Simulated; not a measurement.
# H on Al(100): change of the work function, part 4 of 6

How does H on the bridge site change the work function of Al(100) as the layer fills?

Plane-wave DFT, r2SCAN, built-in PAW (the session's first sound run).

So far, work function, upper face (eV): step 2 (the clean slab) 4.40; step 3 (37 atoms, coverage 0.111 ML, cell 3x3) 4.37; step 4 (17 atoms, coverage 0.25 ML, cell 2x2) 4.34.

### Step 5. Adsorbate added, k-mesh 5×5×1, coverage 0.5 ML

System of this step: Al8H (H/Al(100)). The cell holds 18 atoms: 16 Al and 2 H. Cell: a = 5.728 Å, b = 5.728 Å, c = 24.626 Å, α = 90.0°, β = 90.0°, γ = 90.0°. Vacuum lies along c.

Another coverage, to see how the dipoles act on each other as their distance changes.

input.yaml

```yaml
crystal:
  lattice:
    - [5.7275649276, 0.0, 0.0]
    - [0.0, 5.7275649276, 0.0]
    - [0.0, 0.0, 24.625839563]
  atoms:
    - { symbol: Al, position: [0.25, 0.25, 0.3654697732] }
    - { symbol: Al, position: [0.0, 0.0, 0.4477004721] }
    - { symbol: Al, position: [0.25, 0.25, 0.5317231692] }
    - { symbol: Al, position: [0.0, 0.0, 0.6138207706] }
    - { symbol: Al, position: [0.25, 0.75, 0.3654697732] }
    - { symbol: Al, position: [0.0, 0.5, 0.4477004721] }
    - { symbol: Al, position: [0.25, 0.75, 0.5317231692] }
    - { symbol: Al, position: [0.0, 0.5, 0.6138207706] }
    - { symbol: Al, position: [0.75, 0.25, 0.3654697732] }
    - { symbol: Al, position: [0.5, 0.0, 0.4477004721] }
    - { symbol: Al, position: [0.75, 0.25, 0.5317231692] }
    - { symbol: Al, position: [0.5, 0.0, 0.6138207706] }
    - { symbol: Al, position: [0.75, 0.75, 0.3654697732] }
    - { symbol: Al, position: [0.5, 0.5, 0.4477004721] }
    - { symbol: Al, position: [0.75, 0.75, 0.5317231692] }
    - { symbol: Al, position: [0.5, 0.5, 0.6138207706] }
    - { symbol: H, position: [0.25, 0.0, 0.6345302268] }
    - { symbol: H, position: [0.75, 0.5, 0.6345302268] }
kpoints:
  mp_grid: { grid: [5, 5, 1] }
hamiltonian:
  xc: r2scan
scf:
  occupations: { method: fermi_dirac, width: 0.1 }
  convergence: { dr2_threshold: 1.0e-08 }
efield:
  axis: 3
  dipole_correction: true
  ramp_position: 0.97
  ramp_width: 0.06
relax:
  f_tol: 0.02
  max_steps: 60
  constraints: [{ sites: [0, 1, 4, 5, 8, 9, 12, 13] }]
output:
  bader: true
  dos: { projected: true, e_range: [-8, 4] }
  write_potential: true
  write_density: true
  volumetric_format: npy
```

The run is started by

```sh
$ dft run input.yaml --threads 4 --pin off --max-ram 6144MiB --backend cpu --events-out ev --progress --plain --runs-dir out
```

Numbers of over 12 decimals in the logs are rounded to 6 here.

The log of the run:

```text
[...]
Crystal: 18 atoms, lattice volume = 807.851 Å³
Basis set: ecut = 500 eV, 20565 PW (Γ), exchange–correlation on 180×180×720 points (64 copies of the dense FFT grid, shifted against one another)
Bands: 43, of which v1, the nominal top of the filled ones, is band 25 counted from 1 (24 counted from 0)
Symmetry: 8 space group operations
[...]
2     Al     -0.0134     0.0000
     3     Al      0.4253     0.0002
     4     Al      0.0031     0.0000
     5     Al      0.0083     0.0000
     6     Al     -0.0134     0.0000
     7     Al      0.4253     0.0002
[...]
14     Al     -0.0134     0.0000
    15     Al      0.4253     0.0002
    16      H     -0.8465     0.0003
    17      H     -0.8465     0.0003
  estimated error of the sums over rays = 3.9e-4 e
[key lines of the parts left out:]
SCF converged after 2 iterations
Free energy (F): -8673.711976 eV
Fermi energy:    -0.156653 eV
Dipole field:    D = 0.003628 V/Å  (p = 0.016199 e·Å, saw-weighted, corrected)
Work function:   Φ+ = 4.2293 eV   Φ− = 4.3187 eV
```

Elapsed: 2.3 min, on 4 threads of Arm Neoverse V2, shared host; peak memory 2.5 GiB; 8.8 min of CPU time.

Relaxation path:

```
step  energy less that of the first step (eV)  largest force component (eV/Å)
   1                                   0.0000                          2.0173
   2                                  -0.7770                          1.1887
   3                                  -1.1673                          0.2378
   4                                  -1.2023                          0.0708
   5                                  -1.2103                          0.0068
```

Forces are held to the 8 operations that the run works with; a distortion that breaks them can't arise in this run.

The atoms that moved most (Å):

```
atom      dx      dy      dz  length
 H18   0.000   0.000   0.508   0.508
 H17   0.000   0.000   0.508   0.508
 Al7   0.000   0.028  -0.008   0.029
Al15   0.000  -0.028  -0.008   0.029
Al11   0.000   0.028  -0.008   0.029
 Al3   0.000  -0.028  -0.008   0.029
Al12   0.012   0.000  -0.012   0.017
Al16  -0.012   0.000  -0.012   0.017
```

Final coordinates:

```cif
data_structure
_symmetry_space_group_name_H-M 'P 1'
_symmetry_Int_Tables_number 1
_cell_length_a 5.7276
_cell_length_b 5.7276
_cell_length_c 24.6258
_cell_angle_alpha 90.000
_cell_angle_beta 90.000
_cell_angle_gamma 90.000
_cell_volume 807.85
loop_
_atom_site_label
_atom_site_type_symbol
_atom_site_fract_x
_atom_site_fract_y
_atom_site_fract_z
_atom_site_occupancy
Al1 Al 0.25000 0.25000 0.36547 1
Al2 Al 0.00000 0.00000 0.44770 1
Al3 Al 0.25000 0.24518 0.53140 1
Al4 Al 0.99797 0.00000 0.61333 1
Al5 Al 0.25000 0.75000 0.36547 1
Al6 Al 0.00000 0.50000 0.44770 1
Al7 Al 0.25000 0.75482 0.53140 1
Al8 Al 0.00203 0.50000 0.61333 1
Al9 Al 0.75000 0.25000 0.36547 1
Al10 Al 0.50000 0.00000 0.44770 1
Al11 Al 0.75000 0.25482 0.53140 1
Al12 Al 0.50203 0.00000 0.61333 1
Al13 Al 0.75000 0.75000 0.36547 1
Al14 Al 0.50000 0.50000 0.44770 1
Al15 Al 0.75000 0.74518 0.53140 1
Al16 Al 0.49797 0.50000 0.61333 1
H17 H 0.25000 0.00000 0.65518 1
H18 H 0.75000 0.50000 0.65518 1
```

The density of states has structure finer than the step of the table below, so its rows give means over 0.25 eV, whole bins alone (the curve runs from -8 to 1.98 eV). Peaks (eV: height): -2.260: 17.0, -2.200: 17.1, 0.120: 15.9, 0.180: 13.4, 0.450: 18.2, 1.530: 16.6, 1.590: 14.5.

The density of states by energy, zero at the Fermi level; means over each step:

```
energy (eV)  density of states (states/eV a cell)
      -7.75                                  3.41
      -7.50                                  5.48
      -7.25                                  3.66
      -7.00                                  3.50
      -6.75                                  4.67
      -6.50                                  4.32
      -6.25                                  3.53
      -6.00                                  5.10
      -5.75                                  4.32
      -5.50                                  4.44
      -5.25                                  2.96
      -5.00                                  5.77
      -4.75                                  9.27
      -4.50                                  3.46
      -4.25                                  2.55
      -4.00                                  5.02
      -3.75                                  7.78
      -3.50                                  5.59
      -3.25                                  3.54
      -3.00                                  5.59
      -2.75                                  5.59
      -2.50                                  5.72
      -2.25                                  10.4
      -2.00                                  6.18
      -1.75                                  5.30
      -1.50                                  5.50
      -1.25                                  6.22
      -1.00                                  6.20
      -0.75                                  7.40
      -0.50                                  5.64
      -0.25                                  6.93
       0.00                                  5.99
       0.25                                  8.51
       0.50                                  10.4
       0.75                                  6.36
       1.00                                  4.07
       1.25                                  4.90
       1.50                                  10.3
       1.75                                  7.14
```

The relaxation took 5 steps and lowered the energy by 1.2 eV; the largest force on the free atoms ends at 0.0068 eV/Å.

The covered face has 4.23 eV, -0.18 eV against the clean one; the bare back face has moved by -0.09 eV, a measure of how thin the slab is.

### Step 6. Adsorbate added, k-mesh 10×10×1, coverage 1 ML

System of this step: Al4H (H/Al(100)). The cell holds 5 atoms: 4 Al and 1 H. Cell: a = 2.864 Å, b = 2.864 Å, c = 24.626 Å, α = 90.0°, β = 90.0°, γ = 90.0°. Vacuum lies along c.

Another coverage, to see how the dipoles act on each other as their distance changes.

input.yaml, the sections that differ from step 5:

```yaml
crystal:
  lattice:
    - [2.8637824638, 0.0, 0.0]
    - [0.0, 2.8637824638, 0.0]
    - [0.0, 0.0, 24.625839563]
  atoms:
    - { symbol: Al, position: [0.5, 0.5, 0.3654697732] }
    - { symbol: Al, position: [0.0, 0.0, 0.4477004721] }
    - { symbol: Al, position: [0.5, 0.5, 0.5317231692] }
    - { symbol: Al, position: [0.0, 0.0, 0.6138207706] }
    - { symbol: H, position: [0.5, 0.0, 0.6345302268] }
kpoints:
  mp_grid: { grid: [10, 10, 1] }
relax:
  f_tol: 0.02
  max_steps: 60
  constraints: [{ sites: [0, 1] }]
output:
  bader: true
  write_potential: true
  write_density: true
  volumetric_format: npy
# hamiltonian, scf, efield: as in step 5
```

The log of the run:

```text
[...]
Crystal: 5 atoms, lattice volume = 201.963 Å³
Basis set: ecut = 500 eV, 5161 PW (Γ), exchange–correlation on 96×96×720 points (64 copies of the dense FFT grid, shifted against one another)
Bands: 12, of which v1, the nominal top of the filled ones, is band 7 counted from 1 (6 counted from 0)
Symmetry: 4 space group operations
[...]
- { symbol: Al, position: [0.5, 0.5, 0.529994] }
    - { symbol: Al, position: [0.0, 0.0, 0.610615] }
    - { symbol: H, position: [0.5, 0.0, 0.654113] }
--- Bader charges: 5 sites ---
  site symbol  charge [e]  shift [e]
     0     Al      0.0140     0.0000
     1     Al     -0.0078     0.0000
     2     Al     -0.0091     0.0000
     3     Al      0.8383     0.0002
     4      H     -0.8354     0.0002
  estimated error of the sums over rays = 4.6e-4 e
[key lines of the parts left out:]
SCF converged after 2 iterations
Free energy (F): -2176.489572 eV
Fermi energy:    -0.058525 eV
Dipole field:    D = 0.005926 V/Å  (p = 0.006614 e·Å, saw-weighted, corrected)
Work function:   Φ+ = 4.1370 eV   Φ− = 4.2829 eV
```

Elapsed: 33 s, on 4 threads; peak memory 0.9 GiB.

The steps of the relaxation:

```
step  energy less that of the first step (eV)  largest force component (eV/Å)
   1                                   0.0000                          2.4326
   2                                  -0.5037                          1.7585
   3                                  -0.7775                          0.2289
   4                                  -0.7870                          0.0380
   5                                  -0.7874                          0.0003
```

Forces are held to the 4 operations that the run works with; a distortion that breaks them can't arise in this run.

The atoms that moved most (Å):

```
atom     dx     dy      dz  length
  H5  0.000  0.000   0.482   0.482
 Al4  0.000  0.000  -0.079   0.079
 Al3  0.000  0.000  -0.043   0.043
```

Final coordinates:

```cif
data_structure
_symmetry_space_group_name_H-M 'P 1'
_symmetry_Int_Tables_number 1
_cell_length_a 2.8638
_cell_length_b 2.8638
_cell_length_c 24.6258
_cell_angle_alpha 90.000
_cell_angle_beta 90.000
_cell_angle_gamma 90.000
_cell_volume 201.96
loop_
_atom_site_label
_atom_site_type_symbol
_atom_site_fract_x
_atom_site_fract_y
_atom_site_fract_z
_atom_site_occupancy
Al1 Al 0.50000 0.50000 0.36547 1
Al2 Al 0.00000 0.00000 0.44770 1
Al3 Al 0.50000 0.50000 0.52999 1
Al4 Al 0.00000 0.00000 0.61061 1
H5 H 0.50000 0.00000 0.65411 1
```

Running mean over 2.025 Å of the planar mean; the ramp of the sawtooth is left out. Table of electron's electrostatic potential energy less the Fermi level by z:

z (Å), electron's electrostatic potential energy less the Fermi level (eV) and a bar from the least value:
```
        4       4.28 ##############################
        5       4.28 ##############################
        6       4.22 ##############################
        7       3.51 ###########################
        8      -0.50 ##############
        9      -4.17 ##
       10      -4.61 #
       11      -4.71 #
       12      -4.75 #
       13      -4.79 
       14      -4.92 
       15      -4.89 
       16      -1.96 ##########
       17       2.56 ########################
       18       4.06 #############################
       19       4.13 ##############################
       20       4.14 ##############################
       21       4.14 ##############################
```

The relaxation took 5 steps and lowered the energy by 0.79 eV; the largest force on the free atoms ends at 2.6e-4 eV/Å.

The covered face has 4.14 eV, -0.27 eV against the clean one; the bare back face has moved by -0.12 eV, a measure of how thin the slab is.

### Step 7. Work function against coverage

This step: plane-wave DFT, r2SCAN, built-in PAW; work function against coverage.

The runs are now put side by side.

This step gave:

* work function of the clean face: 4.405 eV
* largest change of the work function: -0.2679 eV

Work function of the covered face against coverage:

```
coverage (adsorbates/nm²)  work function of the covered face (eV)
                     0.00                                    4.40
                     1.35                                    4.37
                     3.05                                    4.34
                     6.10                                    4.23
                    12.19                                    4.14
```

The dipole per adsorbate comes from the change of the cell's dipole. Coverage, by row:

```
coverage (1/nm²)  coverage (ML)  work function (eV)  change (eV)  dipole per adsorbate, positive end outwards (debye)  mean height of the added atoms over the highest substrate atom (Å)
           1.355         0.1111               4.372     -0.03333                                                0.047                                                               1.064
           3.048           0.25               4.341     -0.06402                                                0.042                                                               1.012
           6.097            0.5               4.229      -0.1755                                                0.039                                                               1.031
           12.19              1               4.137      -0.2679                                                0.032                                                               1.071
```

### Step 8. The 0.25 ML cell at another level of theory, cutoff 979.61 eV, functional PBE

This step: plane-wave DFT, PBE, norm-conserving.

System of this step: Al16H (H/Al(100)). The cell holds 17 atoms: 16 Al and 1 H. Cell: a = 5.728 Å, b = 5.728 Å, c = 24.626 Å, α = 90.0°, β = 90.0°, γ = 90.0°. Vacuum lies along c.

The geometry is kept and the functional is PBE; other changes against the main runs: norm-conserving files and cutoff 500 → 979.61.

input.yaml

```yaml
crystal:
  lattice:
    - [5.7275649276, 0.0, 0.0]
    - [0.0, 5.7275649276, 0.0]
    - [0.0, 0.0, 24.625839563]
  atoms:
    - { symbol: Al, position: [0.25, 0.25, 0.3654697732] }
    - { symbol: Al, position: [0.0, 0.0, 0.4477004721] }
    - { symbol: Al, position: [0.25, 0.2465452566, 0.5324569532] }
    - { symbol: Al, position: [-0.0049139352, 0.0, 0.6153248566] }
    - { symbol: Al, position: [0.25, 0.75, 0.3654697732] }
    - { symbol: Al, position: [0.0, 0.5, 0.4477004721] }
    - { symbol: Al, position: [0.25, 0.7534547434, 0.5324569532] }
    - { symbol: Al, position: [-0.0037309164, 0.5, 0.6130696935] }
    - { symbol: Al, position: [0.75, 0.25, 0.3654697732] }
    - { symbol: Al, position: [0.5, 0.0, 0.4477004721] }
    - { symbol: Al, position: [0.75, 0.2508934879, 0.5313283759] }
    - { symbol: Al, position: [0.5049139352, 0.0, 0.6153248566] }
    - { symbol: Al, position: [0.75, 0.75, 0.3654697732] }
    - { symbol: Al, position: [0.5, 0.5, 0.4477004721] }
    - { symbol: Al, position: [0.75, 0.7491065121, 0.5313283759] }
    - { symbol: Al, position: [0.5037309164, 0.5, 0.6130696935] }
    - { symbol: H, position: [0.25, 0.0, 0.6564033186] }
kpoints:
  mp_grid: { grid: [5, 5, 1] }
hamiltonian:
  xc: pbe
  pseudopotentials: { kind: nc }
scf:
  occupations: { method: fermi_dirac, width: 0.1 }
  convergence: { dr2_threshold: 1.0e-08 }
efield:
  axis: 3
  dipole_correction: true
  ramp_position: 0.97
  ramp_width: 0.06
output:
  write_potential: true
  write_density: true
  volumetric_format: npy
```

The log of the run:

```text
[...]
Crystal: 17 atoms, lattice volume = 807.851 Å³
Basis set: ecut = 979.609905 eV, 56333 PW (Γ)
Bands: 42, of which v1, the nominal top of the filled ones, is band 25 counted from 1 (24 counted from 0)
Symmetry: 4 space group operations
[...]
k-points: 9 of 25
[...]
SCF iter   1: F=—  HF=-2690.808253 eV  |F-HF|=—  |Δ(HF+E_count)|=         —  Δρ=1.82e-2  dr2=1.49e1  ethr=3.10e-3  p=-0.000 e·Å  D=-2.34e-9 V/Å  ΔV_dip=0.00 eV  dr2_dipole=1.23e-1  V_vac-E_F(+/−)=6.45/6.45 eV  ⟨swp⟩=10.2  Hψ=2461  notcnv=0  defer=1
[...]
SCF iter   7: F=-2688.491768 eV  HF=-2688.491768 eV  |F-HF|=3.10e-10  |Δ(HF+E_count)|=   1.51e-8  Δρ=3.33e-7  dr2=1.73e-9  ethr=2.04e-11  p=0.006 e·Å  D=1.27e-3 V/Å  ΔV_dip=-0.03 eV  dr2_dipole=5.11e-11  V_vac-E_F(+/−)=4.29/4.32 eV  ⟨swp⟩=48.0  Hψ=2590  notcnv=0
SCF 1 converged in 7 iterations: F = -2688.491768 eV  dr2 = 1.73e-9
[...]
SCF converged after 7 iterations
Free energy (F): -2688.491768 eV
[...]
Internal energy: -2688.219064 eV  (E = F + TS)
E sigma→0 (E₀):  -2688.355416 eV
Entropy (-TS):   -0.272704 eV (-16.041 meV/atom)
Fermi energy:    -0.218804 eV
Dipole field:    D = 0.001273 V/Å  (p = 0.005685 e·Å, saw-weighted, corrected)
Work function:   Φ+ = 4.2869 eV   Φ− = 4.3182 eV
[...]
--- Band table (eV; the first three rows and the last of 9) ---
  k-point 0: bands = [... 21 lower, -1.3499, -1.3441, -1.0797, -0.2995, -0.2542, -0.2302, 0.0188, 0.0366, ... 13 higher]
  k-point 1: bands = [... 21 lower, -1.0858, -0.8799, -0.3605, -0.2117, -0.1252, 0.0051, 0.0125, 0.1820, ... 13 higher]
  k-point 2: bands = [... 21 lower, -1.4773, -1.1299, -0.7973, -0.0905, 0.2444, 0.3706, 0.8424, 1.1045, ... 13 higher]
  k-point 8: bands = [... 21 lower, -0.4324, -0.3229, -0.1026, -0.0301, 0.0853, 0.3093, 0.5729, 1.2982, ... 13 higher]
```

Elapsed: 35 s, on 4 threads; peak memory 3.2 GiB; 2.2 min of CPU time.

Numbers from this step:

| Property | Result |
| --- | --- |
| energy at zero smearing | -2688.3554 eV |
| work function, upper face | 4.287 eV |
| work function, lower face | 4.318 eV |
| dipole along the normal | 0.005685 e·Å |
| step between the vacuum levels | -0.03136 eV |

The work function comes to 4.29 eV, -0.05 eV from the first level.

(Continued in part 5 of 6.)

[Logs are printed without paths, hosts, clocks, repeated set-up lines and the standing remarks that a program may print on its own settings, such as how far it seeks lower states.]

[Hosts, paths, dates, database ids (printed as entryN), source tags and the programs' standing remarks are cut or masked in the printed files.]

[Maps of the electrostatic potential energy from the program leave out the sawtooth potential of an applied field or a dipole correction, so their vacuum need not be flat; planar profiles and work functions include it.]

[The density of states shown here was stored with 400 of the rows of the run's finer table, so its peaks can read low, often by over a quarter, or be missed, and its means over a window can be off by a tenth or more.]
